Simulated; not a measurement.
# The stack of 1T-SbSI under antimonene, upper layer turned by 180° under a gate, part 2 of 4

Wanted: Fermi level and gate voltage of the stack of 1T-SbSI under antimonene, upper layer turned by 180° as it is charged.

Plane-wave DFT, PBE-D3(BJ), built-in PAW (the session's first sound run).

So far. Step 2 (Relaxing the slab): The lattice constant a goes from 4.129 to 4.120 Å.

**3. Gated layer, added electrons 0, start network**

The slab is cut off from its images along the normal. A charged sheet stands for each gate, the layer takes the opposite charge, and a barrier ahead of the sheet keeps electrons from leaking to it. The uncharged case sets the zero; a dense mesh is needed because few carriers fill a small part of the zone.

The cell differs from the one that the last finished run ended in (c 46.022 → 44.829 Å).

Contents of input.yaml:

```yaml
crystal:
  lattice:
    - [4.1199089969, 0.0, 0.0]
    - [-2.0599544984, 3.5679458526, 0.0]
    - [0.0, 0.0, 44.8285777671]
  atoms:
    - { symbol: I, position: [0.6666666667, 0.3333333333, 0.4182599791] }
    - { symbol: Sb, position: [0.0, 0.0, 0.4649358068] }
    - { symbol: S, position: [0.3333333333, 0.6666666667, 0.4940329802] }
    - { symbol: Sb, position: [0.6666666667, 0.3333333333, 0.5456700816] }
    - { symbol: Sb, position: [0.0, 0.0, 0.5817400209] }
  periodic: [true, true, false]
  symmetry: { detect: true }
kpoints:
  mp_grid: { grid: [54, 54, 1] }
  band_path:
    path: [[0, 0, 0], [0.5, 0, 0], [0.33333333, 0.33333333, 0], [0, 0, 0]]
    npoints: 16
hamiltonian:
  xc: pbe
  dispersion: d3bj
scf:
  occupations: { method: fermi_dirac, width: 0.05 }
  convergence: { dr2_threshold: 1.0e-10 }
output:
  forces: true
  eigenvalues: true
  dos: { projected: true, e_range: [-3, 3], de: 0.01 }
  write_potential: true
  write_density: true
  volumetric_format: npy
  elf: true
external_charges:
  - { charge: 0, barrier: 10, axis: 3, height: 29.579, sigma: 0.25 }
```

The run is started by

```sh
$ dft run input.yaml --threads 4 --pin off --max-ram 12288MiB --backend cpu --events-out ev --progress --plain --runs-dir out
```

Numbers of over 12 decimals in the logs are rounded to 6 here.

What it wrote:

```text
[...]
Crystal: 5 atoms, lattice volume = 658.963 Å³
Basis set: ecut = 420 eV, 12713 PW (Γ), exchange–correlation on 60×60×600 points (8 copies of the dense FFT grid, shifted against one another)
Bands: 41, of which v1, the nominal top of the filled ones, is band 34 counted from 1 (33 counted from 0)
Symmetry: 6 space group operations
[...]
k-points: 271 of 2916 (time reversal used)
[...]
SCF iter   1: F=—  HF=-27870.667360 eV  |F-HF|=—  |Δ(HF+E_count)|=         —  Δρ=1.17e-3  dr2=1.92e-1  ethr=1.77e-3  ⟨swp⟩=21.5  Hψ=87206  notcnv=0
[...]
SCF iter  14: F=-27870.650692 eV  HF=-27870.650692 eV  |F-HF|=2.51e-9  |Δ(HF+E_count)|=   1.60e-9  Δρ=1.22e-7  dr2=8.28e-11  ethr=1.00e-12  ⟨swp⟩=22.2  Hψ=102071  notcnv=0
SCF 1 converged in 14 iterations: F = -27870.650692 eV  dr2 = 8.28e-11
[...]
NSCF: frozen V_eff on 49 k-points
WARN: The output density's exchange-correlation potential varies sharply where the density is thin. Do not read a vacuum level from v_tot or v_xc, or from such a field of the output density. On a cell that repeats whose density bears no net charge and no dipole along the vacuum's axis use v_es (v_loc + v_h of the components); under efield.dipole_correction with no amplitude use v_es + v_field, which holds any externa [...]
SCF converged after 14 iterations
Free energy (F): -27870.650692 eV
[...]
Internal energy: -27870.650418 eV  (E = F + TS)
E sigma→0 (E₀):  -27870.650555 eV
Entropy (-TS):   -0.000274 eV (-0.055 meV/atom)
Fermi energy:    -4.287662 eV
[...]
--- Forces (eV/Å), atoms and charges each counted from 1 ---
  atom   1  I      0.00000000     0.00000000     0.00262114
  atom   2  Sb    -0.00000000     0.00000000    -0.00653219
  atom   3  S     -0.00000000    -0.00000000     0.00585201
  atom   4  Sb     0.00000000    -0.00000000    -0.00195546
  atom   5  Sb     0.00000000     0.00000000    -0.01998183
  external charge   1     0.00000000     0.00000000     0.01999588
  max |Σ_I F_I| component, the external charges' with the atoms': 4.43e-7 eV/Å
--- Band table (eV; the first three rows and the last of 271) ---
  k-point 0: bands = [... 30 lower, -6.4062, -4.8829, -4.8829, -4.5502, -4.1572, -3.5589, -3.5589, -2.7100, ... 3 higher]
  k-point 1: bands = [... 30 lower, -6.4072, -4.9427, -4.8908, -4.5306, -4.1328, -3.5680, -3.5537, -2.6749, ... 3 higher]
  k-point 2: bands = [... 30 lower, -6.4101, -5.0809, -4.9141, -4.5061, -4.0745, -3.5767, -3.5380, -2.5866, ... 3 higher]
  k-point 270: bands = [... 30 lower, -7.2105, -6.8433, -6.2365, -5.8472, -3.2670, -2.3061, -2.2947, -1.8916, ... 3 higher]
```

Wall time 6.3 min (4 threads of Arm Neoverse V1, shared host); peak memory 4.5 GiB; 25 min of CPU time.

This step gave:

```
energy at zero smearing                                                             : -27870.6506 eV
gap along the path                                                                  : 0.3492 eV
smallest direct gap along the path                                                  : 0.3930 eV
gap, the smaller of path and mesh                                                   : 0.3464 eV
potential beyond the upper barrier and gate, less the barrier, from the Fermi level : 4.27 eV
```

Running mean over a fixed 2.5 Å (it still follows the layers) of the planar mean; beyond a gate it holds the 10 eV model barrier. Table of electron's electrostatic potential energy less the Fermi level by z:

```
z (Å)  electron's electrostatic potential energy less the Fermi level (eV)
    4                                                                 4.31
    5                                                                 4.31
    6                                                                 4.31
    7                                                                 4.31
    8                                                                 4.31
    9                                                                 4.31
   10                                                                 4.31
   11                                                                 4.31
   12                                                                 4.31
   13                                                                 4.31
   14                                                                 4.31
   15                                                                 4.30
   16                                                                 4.22
   17                                                                 2.93
   18                                                                0.410
   19                                                                -1.88
   20                                                                -3.79
   21                                                                -5.27
   22                                                                -4.08
   23                                                                -2.24
   24                                                                -2.65
   25                                                                -5.02
   26                                                                -3.88
   27                                                               -0.335
   28                                                                 3.23
   29                                                                 6.92
   30                                                                 10.9
   31                                                                 14.1
   32                                                                 14.3
   33                                                                 14.3
   34                                                                 14.3
   35                                                                 14.3
   36                                                                 14.3
   37                                                                 14.3
   38                                                                 14.3
   39                                                                 14.3
   40                                                                 14.3
   41                                                                 14.3
```

The density of states has structure finer than the step of the table below, so its rows give means over 0.2 eV, whole bins alone (the curve runs from -3 to 2.13 eV). Peaks (eV: height): -2.97: 7.83, -2.88: 10.7, -2.55: 9.36, -2.46: 9.54, 1.15: 9.08, 1.35: 8.12, 1.75: 14.6.

The density of states by energy, zero at the Fermi level of the run, which the smearing sets inside the gap; means over each step:

```
energy (eV)  density of states (states/eV a cell)
       -2.8                                  4.69
       -2.6                                  5.36
       -2.4                                  6.00
       -2.2                                  4.25
       -2.0                                  4.42
       -1.8                                  3.80
       -1.6                                  2.77
       -1.4                                  2.68
       -1.2                                  2.67
       -1.0                                  1.89
       -0.8                                  1.93
       -0.6                                  1.98
       -0.4                                 0.385
       -0.2                                 0.300
        0.0                                     0
        0.2                                 0.132
        0.4                                  1.06
        0.6                                  3.26
        0.8                                  2.70
        1.0                                  3.17
        1.2                                  3.18
        1.4                                  5.05
        1.6                                  3.87
        1.8                                  8.25
        2.0                                  2.83
```

Projected DOS per atom over height of the atomic layer and energy from the Fermi level. Layers: I Sb S Sb Sb from below.

Ten even steps from '_' (0.00 states/eV) to '@' (3.02 states/eV), each cell a mean:
```
__::..::..
::@@==----
..==......
..++..::::
..++......
..==..____
..++..__..
__..______
__________
__________
__________
______....
______----
______::::
..__..----
..__..::::
....::..::
::..::--==
**..::::::
##..--::==
**__::::::
##__--::--
```
Columns: height of the atomic layer (Å) from 18.8 to 26.1 (not evenly spaced); rows upwards: energy from the Fermi level (eV) from -2.98 to 2.12.

The electronic bands at the labelled points (eV, zero at the Fermi level of the run, which the smearing sets inside the gap):

| point | band 31 | band 32 | band 33 | band 34 | band 35 | band 36 | band 37 | band 38 |
| --- | --- | --- | --- | --- | --- | --- | --- | --- |
| Γ | -2.12 | -0.60 | -0.60 | -0.26 | 0.13 | 0.73 | 0.73 | 1.58 |
| halfway | -2.35 | -2.03 | -1.45 | -0.68 | 0.41 | 1.41 | 1.48 | 1.98 |
| M | -2.63 | -2.47 | -2.00 | -1.38 | 0.60 | 1.56 | 1.67 | 1.73 |
| halfway | -2.88 | -2.69 | -1.92 | -1.43 | 1.12 | 1.54 | 1.71 | 2.60 |
| K | -2.92 | -2.56 | -1.95 | -1.56 | 1.02 | 1.98 | 1.99 | 2.40 |
| halfway | -2.49 | -2.23 | -1.53 | -0.85 | 0.85 | 1.35 | 1.79 | 2.18 |
| Γ | -2.12 | -0.60 | -0.60 | -0.26 | 0.13 | 0.73 | 0.73 | 1.58 |

Electrostatic potential energy in the ca plane at fractional y = 0.333, with atoms of I and Sb within 0.2 Å of it. With pseudopotentials it is smooth inside the atoms' cores, unlike the true potential.

Ten even steps from '0' (-29 eV) to '9' (0 eV), each cell a mean:
```
99999999999986556888888999987545788899999999
99999999999852222588899999974000378999999999
99999999999733883278999999861000058999999999
99999999999725995278999999850000048999999999
99999999999832772378999999861000058999999999
99999999999863223688889999974101478999999999
99999999999987667888888899987656788889999999
99999999999999888887777889999888887789999999
99999999999999999886667788999999876678999999
99999999999999999887667788999999876678999999
99999999999999888887778889999888887789999999
```
Columns run along c (16.0 Å, from fractional 0.30 to 0.66 of the cell; values clipped at the 3rd and 97th percentile), rows up along a (4.1 Å). Atoms in or near the plane, at fractional coordinates: I at (0.42, 0.67), Sb at (0.55, 0.67).

ELF in the ca plane at fractional y = 0.333, with atoms of I and Sb within 0.2 Å of it. It is the smooth field of the valence electrons, not physical close to the nuclei.

Ten even steps from '0' (0.00) to '9' (0.77), each cell a mean:
```
00000000000001369999986322223212465556765543
00000000000012589987788521111114754334553210
00000000000013699853468730000037740013432100
00000000000013799735368730000038630003332000
00000000000013699853478620000027741013442100
00000000000012589987788421111114764345653211
00000000000001368999885322333321465567765543
00000000000000124566542344456642124566666776
00000000000000000011112444578863101245556788
00000000000000000111112444578863101345556788
00000000000000125777743334456641134566666776
```
Columns run along c (16.0 Å, from fractional 0.26 to 0.62 of the cell), rows up along a (4.1 Å). Atoms in or near the plane, at fractional coordinates: I at (0.42, 0.67), Sb at (0.55, 0.67).

Valence density in the ca plane at fractional y = 0.333, with atoms of I and Sb within 0.2 Å of it. It is the smooth field of the valence electrons, not physical close to the nuclei.

Ten steps, logarithmic in the rise over the least value, from '0' (0 e/Å³) to '9' (19 e/Å³), each cell a mean:
```
00000000000012222111001000011222211100000000
00000000000123553210000000012454211000000000
00000000000136886310000000124787421000000000
00000000000137997321000000124898521000000000
00000000000135885310000000124687421000000000
00000000000123443210000000012344211000000000
00000000000012222111111110001122111100000000
00000000000000111111111111000011111110000000
00000000000000000011122221000001111110000000
00000000000000000011122211000001111110000000
00000000000001111111111111000111111110000000
```
Columns run along c (16.0 Å, from fractional 0.30 to 0.66 of the cell), rows up along a (4.1 Å). Atoms in or near the plane, at fractional coordinates: I at (0.42, 0.67), Sb at (0.55, 0.67).

The gap, the smaller of path and mesh, is 0.346 eV.

**4. Gated layer, added electrons 3×10¹³ per cm², start atoms**

input.yaml, the sections that differ from step 3:

```yaml
total_charge: -0.044099
kpoints:
  mp_grid: { grid: [54, 54, 1] }
output:
  forces: true
  eigenvalues: true
  write_potential: true
  write_density: true
  volumetric_format: npy
external_charges:
  - { charge: 0, barrier: 10, axis: 3, height: 29.579, sigma: 0.25 }
  - { charge: 0.044099, axis: 3, height: 31.079, sigma: 0.5 }
# crystal, hamiltonian, scf: as in step 3
```

What it wrote:

```text
[...]
Crystal: 5 atoms, lattice volume = 658.963 Å³
Basis set: ecut = 420 eV, 12713 PW (Γ), exchange–correlation on 60×60×600 points (8 copies of the dense FFT grid, shifted against one another)
Bands: 41, of which v1, the nominal top of the filled ones, is band 34 counted from 1 (33 counted from 0)
Symmetry: 6 space group operations
[...]
k-points: 271 of 2916 (time reversal used)
[...]
SCF iter   1: F=—  HF=-27871.262323 eV  |F-HF|=—  |Δ(HF+E_count)|=         —  Δρ=1.21e-2  dr2=2.64e0  ethr=3.10e-3  ⟨swp⟩=21.7  Hψ=84368  notcnv=0
[...]
SCF iter  14: F=-27870.788976 eV  HF=-27870.788976 eV  |F-HF|=1.23e-9  |Δ(HF+E_count)|=   2.75e-9  Δρ=4.24e-8  dr2=4.06e-11  ethr=1.00e-12  ⟨swp⟩=19.6  Hψ=83134  notcnv=0
SCF 1 converged in 14 iterations: F = -27870.788976 eV  dr2 = 4.06e-11
[...]
SCF converged after 14 iterations
Free energy (F): -27870.788976 eV
[...]
Internal energy: -27870.784768 eV  (E = F + TS)
E sigma→0 (E₀):  -27870.786872 eV
Entropy (-TS):   -0.004208 eV (-0.842 meV/atom)
Fermi energy:    -3.014314 eV
[...]
--- Forces (eV/Å), atoms and charges each counted from 1 ---
  atom   1  I      0.00000000     0.00000000     0.02223904
  atom   2  Sb     0.00000000     0.00000000    -0.02177588
  atom   3  S      0.00000000    -0.00000000    -0.01127765
  atom   4  Sb    -0.00000000    -0.00000000     0.00928216
  atom   5  Sb     0.00000000     0.00000000    -0.01484671
  external charge   1     0.00000000     0.00000000     0.02834159
  external charge   2     0.00000000     0.00000000    -0.01196424
  max |Σ_I F_I| component, the external charges' with the atoms': 1.69e-6 eV/Å
--- Band table (eV; the first three rows and the last of 271) ---
  k-point 0: bands = [... 30 lower, -5.4048, -3.9506, -3.9506, -3.6363, -3.2030, -2.5693, -2.5693, -1.7760, ... 3 higher]
  k-point 1: bands = [... 30 lower, -5.4057, -4.0170, -3.9585, -3.6084, -3.1798, -2.5796, -2.5640, -1.7406, ... 3 higher]
  k-point 2: bands = [... 30 lower, -5.4087, -4.1637, -3.9820, -3.5735, -3.1210, -2.5920, -2.5481, -1.6521, ... 3 higher]
  k-point 270: bands = [... 30 lower, -6.2364, -5.9126, -5.2926, -4.8866, -2.3247, -1.3393, -1.3025, -0.9493, ... 3 higher]
```

Wall time 5.9 min (4 threads); peak memory 4.5 GiB.

This step gave:

```
energy at zero smearing                                                             : -27870.7869 eV
potential beyond the upper barrier and gate, less the barrier, from the Fermi level : 1.989 eV
```

Against the uncharged case this takes +2.28 V.

**5. Gated layer, added electrons -3×10¹³ per cm², start atoms**

Changes to input.yaml since step 4:

```diff
@@ -13,3 +13,3 @@
   symmetry: { detect: true }
-total_charge: -0.044099
+total_charge: 0.044099
 kpoints:
@@ -30,2 +30,2 @@
   - { charge: 0, barrier: 10, axis: 3, height: 29.579, sigma: 0.25 }
-  - { charge: 0.044099, axis: 3, height: 31.079, sigma: 0.5 }
+  - { charge: -0.044099, axis: 3, height: 31.079, sigma: 0.5 }
```

What it wrote:

```text
[...]
Crystal: 5 atoms, lattice volume = 658.963 Å³
Basis set: ecut = 420 eV, 12713 PW (Γ), exchange–correlation on 60×60×600 points (8 copies of the dense FFT grid, shifted against one another)
Bands: 41, of which v1, the nominal top of the filled ones, is band 34 counted from 1 (33 counted from 0)
Symmetry: 6 space group operations
[...]
k-points: 271 of 2916 (time reversal used)
[...]
--- Band table (eV; the first three rows and the last of 271) ---
  k-point 0: bands = [... 30 lower, -7.4207, -5.8554, -5.8554, -5.5124, -5.1181, -4.5663, -4.5663, -3.6818, ... 3 higher]
  k-point 1: bands = [... 30 lower, -7.4216, -5.9098, -5.8632, -5.4983, -5.0943, -4.5743, -4.5611, -3.6469, ... 3 higher]
  k-point 2: bands = [... 30 lower, -7.4245, -6.0402, -5.8864, -5.4799, -5.0404, -4.5794, -4.5456, -3.5584, ... 3 higher]
  k-point 270: bands = [... 30 lower, -8.2095, -7.8090, -7.2132, -6.8286, -4.2403, -3.3024, -3.2980, -2.8590, ... 3 higher]
[key lines of the parts left out:]
SCF converged after 16 iterations
Free energy (F): -27870.413313 eV
Fermi energy:    -5.540917 eV
```

Run time: 6.5 min. Hardware: 4 threads; peak memory 4.5 GiB; 26 min of CPU time.

Against the uncharged case this takes -2.27 V.

**6. Gated layer, added electrons 8×10¹³ per cm², start atoms**

Changes to input.yaml since step 5:

```diff
@@ -13,3 +13,3 @@
   symmetry: { detect: true }
-total_charge: 0.044099
+total_charge: -0.117597
 kpoints:
@@ -30,2 +30,2 @@
   - { charge: 0, barrier: 10, axis: 3, height: 29.579, sigma: 0.25 }
-  - { charge: -0.044099, axis: 3, height: 31.079, sigma: 0.5 }
+  - { charge: 0.117597, axis: 3, height: 31.079, sigma: 0.5 }
```

What it wrote:

```text
[...]
Crystal: 5 atoms, lattice volume = 658.963 Å³
Basis set: ecut = 420 eV, 12713 PW (Γ), exchange–correlation on 60×60×600 points (8 copies of the dense FFT grid, shifted against one another)
Bands: 41, of which v1, the nominal top of the filled ones, is band 34 counted from 1 (33 counted from 0)
Symmetry: 6 space group operations
[...]
k-points: 271 of 2916 (time reversal used)
[...]
--- Band table (eV; the first three rows and the last of 271) ---
  k-point 0: bands = [... 30 lower, -3.7823, -2.4597, -2.4597, -2.2113, -1.6348, -0.9666, -0.9666, -0.2799, ... 3 higher]
  k-point 1: bands = [... 30 lower, -3.7833, -2.5419, -2.4677, -2.1634, -1.6149, -0.9796, -0.9612, -0.2434, ... 3 higher]
  k-point 2: bands = [... 30 lower, -3.7864, -2.7042, -2.4914, -2.1045, -1.5613, -0.9983, -0.9451, -0.1540, ... 3 higher]
  k-point 270: bands = [... 30 lower, -4.6603, -4.4277, -3.7731, -3.3273, -0.8183, 0.2131, 0.3010, 0.5749, ... 3 higher]
[key lines of the parts left out:]
SCF converged after 12 iterations
Free energy (F): -27870.833194 eV
Fermi energy:    -1.355447 eV
```

Wall time 5.4 min (4 threads); peak memory 4.5 GiB; 22 min of CPU time.

Against the uncharged case this takes +5.57 V.

(Part 2 of 4 ends here.)

[Logs are printed without paths, hosts, clocks, repeated set-up lines and the standing remarks that a program may print on its own settings, such as how far it seeks lower states.]

[Hosts, paths, dates, database ids (printed as entryN), source tags and the programs' standing remarks are cut or masked in the printed files.]

[Maps of the electrostatic potential energy from the program leave out the sawtooth potential of an applied field or a dipole correction, so their vacuum need not be flat; planar profiles and work functions include it.]

[The density of states shown here was stored with 400 of the rows of the run's finer table, so its peaks can read low, often by over a quarter, or be missed, and its means over a window can be off by a tenth or more.]
